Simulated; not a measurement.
# Calculated records

```
! title: Simulated STM of Pt(110)-(1x2)-Cu surface alloy
! method: plane-wave DFT, PBE, built-in PAW; Tersoff-Hamann images (and 1 further level or step)
! program: unnamed code
! settings of one run: cutoff 420 eV, 8×22×1 k-mesh, Fermi-Dirac occupations, smearing width 0.05 eV, surface Pt(110)-(1x2)-Cu surface alloy, biases (-0.05, -0.4, -1.2, 0.05, 0.4, 1.2) V, heights (3, 5) Å, PAW set soft 2
! cost: 4 runs, 4.3 min in all on 4 threads of AMD EPYC 7B13 (Zen 3), shared host (the runs of this entry)
! notes: The program’s warnings: published levels not confirmed and xc potential rough in thin density. Windows of 0.1 eV or less hold few states of the mesh, so their images are sensitive to sampling. The in-plane cell was held at the value typed in, not relaxed. Spin-orbit coupling is left out, which matters for the bands of elements this heavy.
! work function: 4.95 eV
! filled states, sample bias -0.05 V, setpoint the mean density at 3 Å: corrugation 1.2 Å, highest over Pt
! filled states, sample bias -0.05 V, setpoint the mean density at 5 Å: corrugation 0.90 Å, highest over Pt
! filled states, sample bias -0.4 V, setpoint the mean density at 3 Å: corrugation 0.65 Å, highest over Pt
! filled states, sample bias -0.4 V, setpoint the mean density at 5 Å: corrugation 0.25 Å, highest over Pt
! filled states, sample bias -1.2 V, setpoint the mean density at 3 Å: corrugation 0.54 Å, highest over Pt
! filled states, sample bias -1.2 V, setpoint the mean density at 5 Å: corrugation 0.21 Å, highest over Pt
! empty states, sample bias +0.05 V, setpoint the mean density at 3 Å: corrugation 0.71 Å, highest over Pt
! empty states, sample bias +0.05 V, setpoint the mean density at 5 Å: corrugation 0.37 Å, highest over Pt
! empty states, sample bias +0.4 V, setpoint the mean density at 3 Å: corrugation 0.66 Å, highest over Pt
! empty states, sample bias +0.4 V, setpoint the mean density at 5 Å: corrugation 0.36 Å, highest over Pt
! empty states, sample bias +1.2 V, setpoint the mean density at 3 Å: corrugation 0.50 Å, highest over Pt
! empty states, sample bias +1.2 V, setpoint the mean density at 5 Å: corrugation 0.22 Å, highest over Pt
CELL_PARAMETERS angstrom
7.84000 0.00000 0.00000
0.00000 2.77186 0.00000
0.00000 0.00000 22.84372
ATOMIC_POSITIONS crystal
Pt 0.00000 0.00000 0.37209
Pt 0.50000 0.00000 0.37209
Pt 0.25000 0.50000 0.43276
Pt 0.75000 0.50000 0.43276
Pt 0.00000 0.00000 0.49377
Pt 0.50000 0.00000 0.49686
Pt 0.26068 0.50000 0.56380
Pt 0.73932 0.50000 0.56380
Pt 0.00000 0.00000 0.61128
Cu 0.50000 0.00000 0.61294
```

[Logs are printed without paths, hosts, clocks, repeated set-up lines and the standing remarks that a program may print on its own settings, such as how far it seeks lower states.]

[Hosts, paths, dates, database ids (printed as entryN), source tags and the programs' standing remarks are cut or masked in the printed files.]
